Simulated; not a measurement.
## Simulated STM of Pd(110)-(1x3)-F, hollow site

Wanted: filled- and empty-state images of Pd(110)-(1x3)-F, hollow site.

Method: plane-wave DFT, r2SCAN, built-in PAW, in the first sound run; inputs show where later runs differ.

**1. Set-up**

The cell holds 16 atoms: 15 Pd and 1 F. Cell: a = 11.670 Å, b = 2.751 Å, c = 23.001 Å, α = 90.0°, β = 90.0°, γ = 90.0°. Vacuum lies along c.

**2. Relaxation**

The structure is relaxed first, because levels and dipoles at a surface follow the positions of the outer atoms.

File input.yaml:

```yaml
crystal:
  lattice:
    - [11.67, 0.0, 0.0]
    - [0.0, 2.7506453788, 0.0]
    - [0.0, 0.0, 23.0012907576]
  atoms:
    - { symbol: Pd, position: [0.0, 0.0, 0.3695444786] }
    - { symbol: Pd, position: [0.33333333, 0.0, 0.3695444786] }
    - { symbol: Pd, position: [0.66666667, 0.0, 0.3695444786] }
    - { symbol: Pd, position: [0.16666667, 0.5, 0.4293377617] }
    - { symbol: Pd, position: [0.5, 0.5, 0.4293377617] }
    - { symbol: Pd, position: [0.83333333, 0.5, 0.4293377617] }
    - { symbol: Pd, position: [0.0, 0.0, 0.4891310447] }
    - { symbol: Pd, position: [0.33333333, 0.0, 0.4891310447] }
    - { symbol: Pd, position: [0.66666667, 0.0, 0.4891310447] }
    - { symbol: Pd, position: [0.16666667, 0.5, 0.5489243278] }
    - { symbol: Pd, position: [0.5, 0.5, 0.5489243278] }
    - { symbol: Pd, position: [0.83333333, 0.5, 0.5489243278] }
    - { symbol: Pd, position: [0.0, 0.0, 0.6087176109] }
    - { symbol: Pd, position: [0.33333333, 0.0, 0.6087176109] }
    - { symbol: Pd, position: [0.66666667, 0.0, 0.6087176109] }
    - { symbol: F, position: [0.1666666667, 0.5, 0.6304555214] }
kpoints:
  mp_grid: { grid: [3, 10, 1] }
hamiltonian:
  xc: r2scan
scf:
  occupations: { method: fermi_dirac, width: 0.1 }
  convergence: { dr2_threshold: 1.0e-08 }
efield:
  axis: 3
  dipole_correction: true
  ramp_position: 0.97
  ramp_width: 0.06
relax:
  f_tol: 0.015
  max_steps: 90
  constraints: [{ sites: [0, 1, 2, 3, 4, 5] }]
output:
  write_potential: true
  write_density: true
  volumetric_format: npy
```

The run is started by

```console
$ dft run input.yaml --threads 4 --pin off --max-ram 12288MiB --backend cpu --events-out ev --progress --plain --runs-dir out
```

Numbers of over 12 decimals in the logs are rounded to 6 here.

Log:

```text
Engine: dft, aarch64-unknown-linux-gnu
Pseudopotentials: kind: paw
Pseudopotential: Pd, paw, valence charge 18, recommended cutoff 500 eV (meta_gga), Pd.paw
Pseudopotential: F, paw, valence charge 7, recommended cutoff 500 eV (meta_gga), F.paw
Functional definition: r2SCAN
  parameter k0 = 0.174
  parameter k1 = 0.065
  parameter a1 = 4.9479
  exchange = r2scan_x(k0 = k0, k1 = k1, a1 = a1)
  correlation = r2scan_c
Crystal: 16 atoms, lattice volume = 738.342 Å³
Basis set: ecut = 500 eV, 18563 PW (Γ), exchange–correlation on 360×96×720 points (64 copies of the dense FFT grid, shifted against one another)
Bands: 167, of which v1, the nominal top of the filled ones, is band 139 counted from 1 (138 counted from 0)
Symmetry: 4 space group operations
Space group: Pmm2 (ITA 25), of the structure as read, at distance tolerance 9.0e-5 Å
k-points: 12 of 30
Non-local potential: Pd, projectors of the file, l = 0: 2, l = 1: 2, l = 2: 2, l = 3: 1
Non-local potential: F, projectors of the file, l = 0: 2, l = 1: 2, l = 2: 1
PAW form: soft (Blöchl's): semilocal exchange-correlation on the pseudo side does not see the compensation charge
PAW frozen core: Pd, regenerated for the run's functional (the file was generated under x = pbe(κ = 0.804, μ = 0.219515), c = pbe(β = 0.066725))
PAW frozen core: F, regenerated for the run's functional (the file was generated under x = pbe(κ = 0.804, μ = 0.219515), c = pbe(β = 0.066725))
PAW one-centre angular grid: Pd, 590 points (default); XC on 160 Gauss nodes
PAW one-centre angular grid: F, 302 points (default); XC on 160 Gauss nodes
Initial density: superposition of atomic densities (neutral atoms: chi_scale 0, normalization atom), corrected by the library's trained network
Initial wavefunctions: pseudopotential atomic-orbital guess
Functional: x = r2scan, c = r2scan; τ floored in thin density (d = 2e-4 eV/Å³)
SCF iter   1: F=—  HF=-105587.495367 eV  |F-HF|=—  |Δ(HF+E_count)|=         —  Δρ=1.34e-2  dr2=1.84e0  dr2_τ=1.96e-1  ethr=1.77e-3  p=0.011 e·Å  D=2.58e-3 V/Å  ΔV_dip=-0.06 eV  dr2_dipole=6.74e-2  V_vac-E_F(+/−)=4.87/4.93 eV  ⟨swp⟩=7.3  Hψ=8873  notcnv=0  defer=97
efield: sawtooth ramp at fractional position 0.9700 (set: `efield.ramp_position`, or a place that a band, a saddle search or an elastic batch's reference lends), width 0.0600; the density the first Hamiltonian is built on has a dipole p = 0.011 e·Å; the dipole correction subtracts the counter field D = 2.58e-3 V/Å, which shifts the + side's vacuum level by -0.06 eV against the − side's; the planar-averaged density in the ramp window peaks in size at 2.8e-6 e/Å³
preconditioner: auto → LDOS  [metal: Δε(μ)=0.017 eV  Ē_g=7.498 eV  σ=0.100 eV  W_gap=0.04  n_scr=126 (ndim 8)  ℏωp=17.1 eV  f_vac=0.632  D(μ)=29.23/eV (n_scr^D=228)  β→1.0]
SCF iter   2: F=—  HF=-105587.832270 eV  |F-HF|=—  |Δ(HF+E_count)|=   3.37e-1  Δρ=1.18e-2  dr2=9.93e-1  dr2_τ=6.14e-2  ethr=6.62e-4  p=-0.027 e·Å  D=-6.71e-3 V/Å  ΔV_dip=0.15 eV  dr2_dipole=9.01e-3  V_vac-E_F(+/−)=4.79/4.64 eV  ⟨swp⟩=2.2  Hψ=3382  notcnv=0  defer=179
SCF iter   3: F=—  HF=-105587.612366 eV  |F-HF|=—  |Δ(HF+E_count)|=   2.20e-1  Δρ=2.81e-3  dr2=1.88e-1  dr2_τ=5.91e-3  ethr=3.59e-4  p=-0.016 e·Å  D=-3.91e-3 V/Å  ΔV_dip=0.09 eV  dr2_dipole=2.27e-3  V_vac-E_F(+/−)=4.80/4.71 eV  ⟨swp⟩=2.0  Hψ=2904  notcnv=0  defer=179
SCF iter   4: F=—  HF=-105587.604897 eV  |F-HF|=—  |Δ(HF+E_count)|=   7.47e-3  Δρ=1.77e-3  dr2=4.18e-2  dr2_τ=6.34e-4  ethr=6.78e-5  p=-0.021 e·Å  D=-5.09e-3 V/Å  ΔV_dip=0.12 eV  dr2_dipole=4.08e-7  V_vac-E_F(+/−)=4.82/4.71 eV  ⟨swp⟩=2.0  Hψ=2723  notcnv=0  defer=177
SCF iter   5: F=—  HF=-105587.603519 eV  |F-HF|=—  |Δ(HF+E_count)|=   1.38e-3  Δρ=7.45e-4  dr2=1.61e-2  dr2_τ=2.86e-4  ethr=1.51e-5  p=-0.022 e·Å  D=-5.50e-3 V/Å  ΔV_dip=0.13 eV  dr2_dipole=1.26e-4  V_vac-E_F(+/−)=4.80/4.67 eV  ⟨swp⟩=2.0  Hψ=2809  notcnv=0  defer=177
SCF iter   6: F=—  HF=-105587.602956 eV  |F-HF|=—  |Δ(HF+E_count)|=   5.63e-4  Δρ=3.11e-4  dr2=2.10e-3  dr2_τ=3.16e-5  ethr=5.81e-6  p=-0.023 e·Å  D=-5.63e-3 V/Å  ΔV_dip=0.13 eV  dr2_dipole=1.18e-4  V_vac-E_F(+/−)=4.81/4.68 eV  ⟨swp⟩=1.7  Hψ=2096  notcnv=0  defer=177
SCF iter   7: F=—  HF=-105587.602975 eV  |F-HF|=—  |Δ(HF+E_count)|=   1.93e-5  Δρ=1.37e-4  dr2=2.93e-4  dr2_τ=7.88e-6  ethr=7.58e-7  p=-0.023 e·Å  D=-5.67e-3 V/Å  ΔV_dip=0.13 eV  dr2_dipole=1.85e-5  V_vac-E_F(+/−)=4.81/4.68 eV  ⟨swp⟩=1.9  Hψ=2190  notcnv=0  defer=177
SCF iter   8: F=—  HF=-105587.603044 eV  |F-HF|=—  |Δ(HF+E_count)|=   6.90e-5  Δρ=6.04e-5  dr2=4.64e-5  dr2_τ=1.08e-6  ethr=1.06e-7  p=-0.023 e·Å  D=-5.66e-3 V/Å  ΔV_dip=0.13 eV  dr2_dipole=2.42e-7  V_vac-E_F(+/−)=4.81/4.68 eV  ⟨swp⟩=2.0  Hψ=2443  notcnv=0  defer=177
SCF iter   9: F=—  HF=-105587.603046 eV  |F-HF|=—  |Δ(HF+E_count)|=   2.41e-6  Δρ=3.54e-5  dr2=1.79e-5  dr2_τ=3.05e-7  ethr=1.68e-8  p=-0.023 e·Å  D=-5.64e-3 V/Å  ΔV_dip=0.13 eV  dr2_dipole=1.65e-7  V_vac-E_F(+/−)=4.82/4.69 eV  ⟨swp⟩=2.0  Hψ=2617  notcnv=0  defer=177
SCF iter  10: F=—  HF=-105587.603086 eV  |F-HF|=—  |Δ(HF+E_count)|=   3.95e-5  Δρ=1.82e-5  dr2=4.90e-6  dr2_τ=8.62e-8  ethr=6.46e-9  p=-0.023 e·Å  D=-5.64e-3 V/Å  ΔV_dip=0.13 eV  dr2_dipole=5.70e-8  V_vac-E_F(+/−)=4.82/4.69 eV  ⟨swp⟩=2.0  Hψ=2668  notcnv=0  defer=177
SCF iter  11: F=—  HF=-105587.603086 eV  |F-HF|=—  |Δ(HF+E_count)|=   2.67e-7  Δρ=5.56e-6  dr2=4.54e-7  dr2_τ=1.52e-8  ethr=1.77e-9  p=-0.023 e·Å  D=-5.64e-3 V/Å  ΔV_dip=0.13 eV  dr2_dipole=8.96e-9  V_vac-E_F(+/−)=4.82/4.69 eV  ⟨swp⟩=2.0  Hψ=2679  notcnv=0  defer=177
SCF iter  12: F=—  HF=-105587.603086 eV  |F-HF|=—  |Δ(HF+E_count)|=   1.90e-7  Δρ=2.98e-6  dr2=1.04e-7  dr2_τ=5.67e-9  ethr=1.64e-10  p=-0.023 e·Å  D=-5.64e-3 V/Å  ΔV_dip=0.13 eV  dr2_dipole=5.28e-9  V_vac-E_F(+/−)=4.82/4.69 eV  ⟨swp⟩=2.1  Hψ=2853  notcnv=0  defer=173
SCF iter  13: F=—  HF=-105587.603086 eV  |F-HF|=—  |Δ(HF+E_count)|=   1.09e-8  Δρ=1.43e-6  dr2=3.63e-8  dr2_τ=3.29e-10  ethr=3.75e-11  p=-0.023 e·Å  D=-5.64e-3 V/Å  ΔV_dip=0.13 eV  dr2_dipole=9.36e-10  V_vac-E_F(+/−)=4.82/4.69 eV  ⟨swp⟩=2.0  Hψ=2704  notcnv=0  defer=173
SCF iter  14: F=-105587.603086 eV  HF=-105587.603086 eV  |F-HF|=2.55e-8  |Δ(HF+E_count)|=  7.28e-11  Δρ=7.06e-7  dr2=6.20e-9  dr2_τ=1.18e-10  ethr=3.61e-12  p=-0.023 e·Å  D=-5.64e-3 V/Å  ΔV_dip=0.13 eV  dr2_dipole=1.42e-11  V_vac-E_F(+/−)=4.82/4.69 eV  ⟨swp⟩=7.6  Hψ=12070  notcnv=0
SCF 1 converged in 14 iterations: F = -105587.603086 eV  dr2 = 6.20e-9
  greatest PAW one-centre occupation: 1.004 electrons in one spin orbital (limit 2), on the Pd atom at site 13 (counted from 0), in its partial waves of l = 0
[...]
iter 2 met the thresholds in force, and the SCF goes on: an eigenvalue changes by 9.41 meV, over its tolerance of 3.16 meV (output.eigenvalues, Limitations)
SCF iter   2: F=-105588.313474 eV  HF=-105588.313474 eV  |F-HF|=1.05e-8  |Δ(HF+E_count)|=   1.03e-8  Δρ=4.09e-7  dr2=2.60e-9  dr2_τ=5.48e-11  ethr=3.19e-12  p=-0.119 e·Å  D=-2.90e-2 V/Å  ΔV_dip=0.67 eV  dr2_dipole=2.67e-12  V_vac-E_F(+/−)=5.42/4.75 eV  ⟨swp⟩=8.0  Hψ=11444  notcnv=0
iter 3 met the thresholds in force, and the SCF goes on: an eigenvalue changes by 7.36 meV, over its tolerance of 3.16 meV (output.eigenvalues, Limitations)
SCF iter   3: F=-105588.313474 eV  HF=-105588.313474 eV  |F-HF|=5.25e-9  |Δ(HF+E_count)|=   5.84e-9  Δρ=3.45e-7  dr2=2.18e-9  dr2_τ=7.30e-11  ethr=1.00e-12  p=-0.119 e·Å  D=-2.90e-2 V/Å  ΔV_dip=0.67 eV  dr2_dipole=1.34e-11  V_vac-E_F(+/−)=5.42/4.75 eV  ⟨swp⟩=6.2  Hψ=12051  notcnv=0
Mixer restart at iter 3: flushing history
SCF iter   4: F=-105588.313474 eV  HF=-105588.313474 eV  |F-HF|=8.04e-7  |Δ(HF+E_count)|=   2.76e-8  Δρ=4.12e-6  dr2=7.42e-7  dr2_τ=9.22e-9  ethr=1.00e-12  p=-0.118 e·Å  D=-2.90e-2 V/Å  ΔV_dip=0.67 eV  dr2_dipole=7.86e-8  V_vac-E_F(+/−)=5.42/4.75 eV  ⟨swp⟩=3.0  Hψ=4439  notcnv=0  κ⁻¹=1.0e0(r=1)
SCF iter   5: F=-105588.313473 eV  HF=-105588.313474 eV  |F-HF|=1.25e-6  |Δ(HF+E_count)|=   4.37e-9  Δρ=4.44e-6  dr2=1.01e-6  dr2_τ=1.04e-8  ethr=1.00e-12  p=-0.119 e·Å  D=-2.90e-2 V/Å  ΔV_dip=0.67 eV  dr2_dipole=2.55e-7  V_vac-E_F(+/−)=5.42/4.75 eV  ⟨swp⟩=2.1  Hψ=2812  notcnv=0  κ⁻¹=4.1e-2(r=2)
SCF iter   6: F=-105588.313474 eV  HF=-105588.313474 eV  |F-HF|=7.07e-7  |Δ(HF+E_count)|=   5.50e-9  Δρ=3.62e-6  dr2=6.14e-7  dr2_τ=6.84e-9  ethr=1.00e-12  p=-0.118 e·Å  D=-2.90e-2 V/Å  ΔV_dip=0.67 eV  dr2_dipole=1.05e-7  V_vac-E_F(+/−)=5.42/4.75 eV  ⟨swp⟩=2.2  Hψ=2817  notcnv=0  κ⁻¹=6.8e-3(r=3)
SCF iter   7: F=-105588.313474 eV  HF=-105588.313474 eV  |F-HF|=6.67e-8  |Δ(HF+E_count)|=   7.63e-9  Δρ=1.50e-6  dr2=6.73e-8  dr2_τ=1.18e-9  ethr=1.00e-12  p=-0.119 e·Å  D=-2.90e-2 V/Å  ΔV_dip=0.67 eV  dr2_dipole=1.64e-9  V_vac-E_F(+/−)=5.42/4.75 eV  ⟨swp⟩=2.5  Hψ=2822  notcnv=0  κ⁻¹=7.4e-4(r=4)
SCF iter   8: F=-105588.313474 eV  HF=-105588.313474 eV  |F-HF|=2.91e-8  |Δ(HF+E_count)|=   1.19e-9  Δρ=1.20e-6  dr2=3.00e-8  dr2_τ=7.55e-10  ethr=1.00e-12  p=-0.119 e·Å  D=-2.90e-2 V/Å  ΔV_dip=0.67 eV  dr2_dipole=6.53e-12  V_vac-E_F(+/−)=5.42/4.75 eV  ⟨swp⟩=2.2  Hψ=2817  notcnv=0  κ⁻¹=2.6e-4(r=5)
SCF iter   9: F=-105588.313474 eV  HF=-105588.313474 eV  |F-HF|=5.08e-9  |Δ(HF+E_count)|=   1.69e-9  Δρ=5.43e-7  dr2=6.33e-9  dr2_τ=1.54e-10  ethr=1.00e-12  p=-0.119 e·Å  D=-2.90e-2 V/Å  ΔV_dip=0.67 eV  dr2_dipole=1.00e-11  V_vac-E_F(+/−)=5.42/4.75 eV  ⟨swp⟩=7.4  Hψ=12321  notcnv=0
SCF 8 converged in 9 iterations: F = -105588.313474 eV  dr2 = 6.33e-9
NSCF: frozen V_eff on 12 k-points
the band table was solved once a step of the walk had ended and its energy, with any forces and stress, was formed, with the checks that follow a solve (7678 applications of the Hamiltonian). They found nothing against the state; the energy, forces and stress were not computed again (output.eigenvalues in the input reference)
WARN: The output density's exchange-correlation potential varies sharply where the density is thin. Do not read a vacuum level from v_tot or v_xc, or from such a field of the output density. On a cell that repeats whose density bears no net charge and no dipole along the vacuum's axis use v_es (v_loc + v_h of the components); under efield.dipole_correction with no amplitude use v_es + v_field, which holds any externa [...]
SCF converged after 9 iterations
an eigenvalue changed by more than its tolerance at an iteration that met the thresholds in force, so the SCF went on 2 times, its first undamped step at iteration 3: the last check found none over its tolerance
Free energy (F): -105588.313474 eV
Harris-Foulkes:  -105588.313474 eV  (|F-HF|=5.08e-9)
Internal energy: -105587.308677 eV  (E = F + TS)
E sigma→0 (E₀):  -105587.811076 eV
Entropy (-TS):   -1.004797 eV (-62.800 meV/atom)
Fermi energy:    2.410753 eV
Dipole field:    D = -0.029040 V/Å  (p = -0.118494 e·Å, saw-weighted, corrected)
Work function:   Φ+ = 5.4194 eV   Φ− = 4.7515 eV
Levels:          The Fermi level and band energies are counted from a zero that moves with the ramp; work functions are not
--- Per-component energies (eV) ---
  E_band       = -6931.448141
  E_kinetic    = 7932.083445
  E_local      = -427828.321199  (includes V_loc(G=0)·N_el)
  E_nonlocal   = 3349.505189
  E_hartree    = 209115.570157
  E_xc         = -2470.079938
  E_vxc        = -3584.765468  (∫ρ·V_xc dr)
  E_paw        = -56790.558872  (= ΣΔE_a)
  E_vpaw       = -5295.026977  (= ΣTr[D̂ρ^β])
  E_aug_tail   = 0.002701  (compensation charges beyond the density's cutoff)
  E_vtau       = 265.140285  (kinetic-family band-sum trace: ∫τ·v_τ [+ j·A + Jᵃ·Aᵃ] dr)
  E_efield     = 0.001721  (sawtooth field / dipole correction)
  E_vefield    = -1.206645  (∫n·V_field dr)
  E_ewald      = 161111.300809
  E_core_change = -6.812690  (= ΣΔE_core)
  E_smearing   = -1.004797  (= −TS)
  E_closure    = -0.000000  (closes the sum)
  Σ components = -105588.313474   (vs F -105588.313474, Δ=0.00e0)
--- Forces (eV/Å), atoms counted from 1 ---
  atom   1  Pd     0.01031836     0.00000000     0.35466567
  atom   2  Pd    -0.01031836     0.00000000     0.35466567
  atom   3  Pd     0.00000000     0.00000000     0.52130731
  atom   4  Pd     0.00000000     0.00000000    -0.52049357
  atom   5  Pd     0.17877338     0.00000000    -0.35552875
  atom   6  Pd    -0.17877338     0.00000000    -0.35552875
  atom   7  Pd     0.00117588     0.00000000    -0.00356565
  atom   8  Pd    -0.00117588     0.00000000    -0.00356565
  atom   9  Pd     0.00000000     0.00000000    -0.00064604
  atom  10  Pd     0.00000000     0.00000000     0.00776759
  atom  11  Pd     0.00268742     0.00000000    -0.00013774
  atom  12  Pd    -0.00268742     0.00000000    -0.00013774
  atom  13  Pd     0.00081674     0.00000000     0.00030706
  atom  14  Pd    -0.00081674     0.00000000     0.00030706
  atom  15  Pd     0.00000000     0.00000000    -0.00055487
  atom  16  F      0.00000000     0.00000000     0.00105709
  max |Σ_I F_I| component: 8.13e-5 eV/Å
--- Band table (eV; the first three rows and the last of 12) ---
  k-point 0: bands = [... 135 lower, 2.1706, 2.1767, 2.2246, 2.2821, 2.2980, 2.3567, 2.3699, 2.4982, ... 24 higher]
  k-point 1: bands = [... 135 lower, 2.0852, 2.1995, 2.2085, 2.2667, 2.2738, 2.3174, 2.4026, 2.4632, ... 24 higher]
  k-point 2: bands = [... 135 lower, 2.0072, 2.0971, 2.1626, 2.2264, 2.2435, 2.3902, 2.3922, 2.6408, ... 24 higher]
  k-point 11: bands = [... 135 lower, 2.5423, 2.5574, 2.5842, 2.5969, 5.0983, 5.2438, 5.2748, 5.3066, ... 24 higher]
--- Relaxed structure (7 steps of the walk, 6 accepted, 0 SCFs on fresh bases) ---
  F+E_penalty+E_count = -105588.31347431 eV   max|allowed force component| = 7.755e-3 eV/Å
  atoms:
    - { symbol: Pd, position: [1.6666666657894067e-9, 0.0, 0.369544] }
    - { symbol: Pd, position: [0.333333, 0.0, 0.369544] }
    - { symbol: Pd, position: [0.666667, 0.0, 0.369544] }
    - { symbol: Pd, position: [0.166667, 0.500000, 0.429338] }
    - { symbol: Pd, position: [0.500000, 0.500000, 0.429338] }
    - { symbol: Pd, position: [0.833333, 0.500000, 0.429338] }
    - { symbol: Pd, position: [-0.00490201, 0.0, 0.488657] }
    - { symbol: Pd, position: [0.338235, 0.0, 0.488657] }
    - { symbol: Pd, position: [0.666667, 0.0, 0.490425] }
    - { symbol: Pd, position: [0.166667, 0.500000, 0.544131] }
    - { symbol: Pd, position: [0.497122, 0.500000, 0.554978] }
    - { symbol: Pd, position: [0.836211, 0.500000, 0.554978] }
    - { symbol: Pd, position: [0.00314965, 0.0, 0.608614] }
    - { symbol: Pd, position: [0.330184, 0.0, 0.608614] }
    - { symbol: Pd, position: [0.666667, 0.0, 0.607282] }
    - { symbol: F, position: [0.166667, 0.500000, 0.644954] }
```

Elapsed: 31 min, on 4 threads of Arm Neoverse N1, shared host; peak memory 5.2 GiB; 2 h of CPU time.

This run has no spin polarisation although its electron count is odd.

Step by step:

```csv
step,energy less that of the first step (eV),largest force component (eV/Å)
1,0.0000,4.0721
2,-0.5169,1.5380
3,-0.6227,0.7506
4,-0.7012,0.1229
5,-0.6578,0.5777
6,-0.7102,0.0290
7,-0.7104,0.0078
```

Relaxation step 5 was tried and not accepted.

The run keeps the 4 symmetry operations that it works with, so distortions that break them were not tested.

The atoms that moved most (Å):

```csv
atom,dx,dy,dz,length
F16,0.000,0.000,0.333,0.333
Pd12,0.034,0.000,0.139,0.143
Pd11,-0.034,0.000,0.139,0.143
Pd10,0.000,0.000,-0.110,0.110
Pd8,0.057,0.000,-0.011,0.058
Pd7,-0.057,0.000,-0.011,0.058
Pd13,0.037,0.000,-0.002,0.037
Pd14,-0.037,0.000,-0.002,0.037
```

This step gave:

| Property | Result |
| --- | --- |
| energy at zero smearing | -105587.8111 eV |
| work function, upper face | 5.419 eV |
| work function, lower face | 4.751 eV |
| dipole along the normal | -0.1185 e·Å |
| step between the vacuum levels | 0.6680 eV |

The relaxation took 7 steps and lowered the energy by 0.71 eV; the largest force on the free atoms ends at 0.0078 eV/Å.

The work function of the upper face is 5.42 eV.

(Continued in part 2 of 3.)

[Logs are printed without paths, hosts, clocks, repeated set-up lines and the standing remarks that a program may print on its own settings, such as how far it seeks lower states.]

[Hosts, paths, dates, database ids (printed as entryN), source tags and the programs' standing remarks are cut or masked in the printed files.]
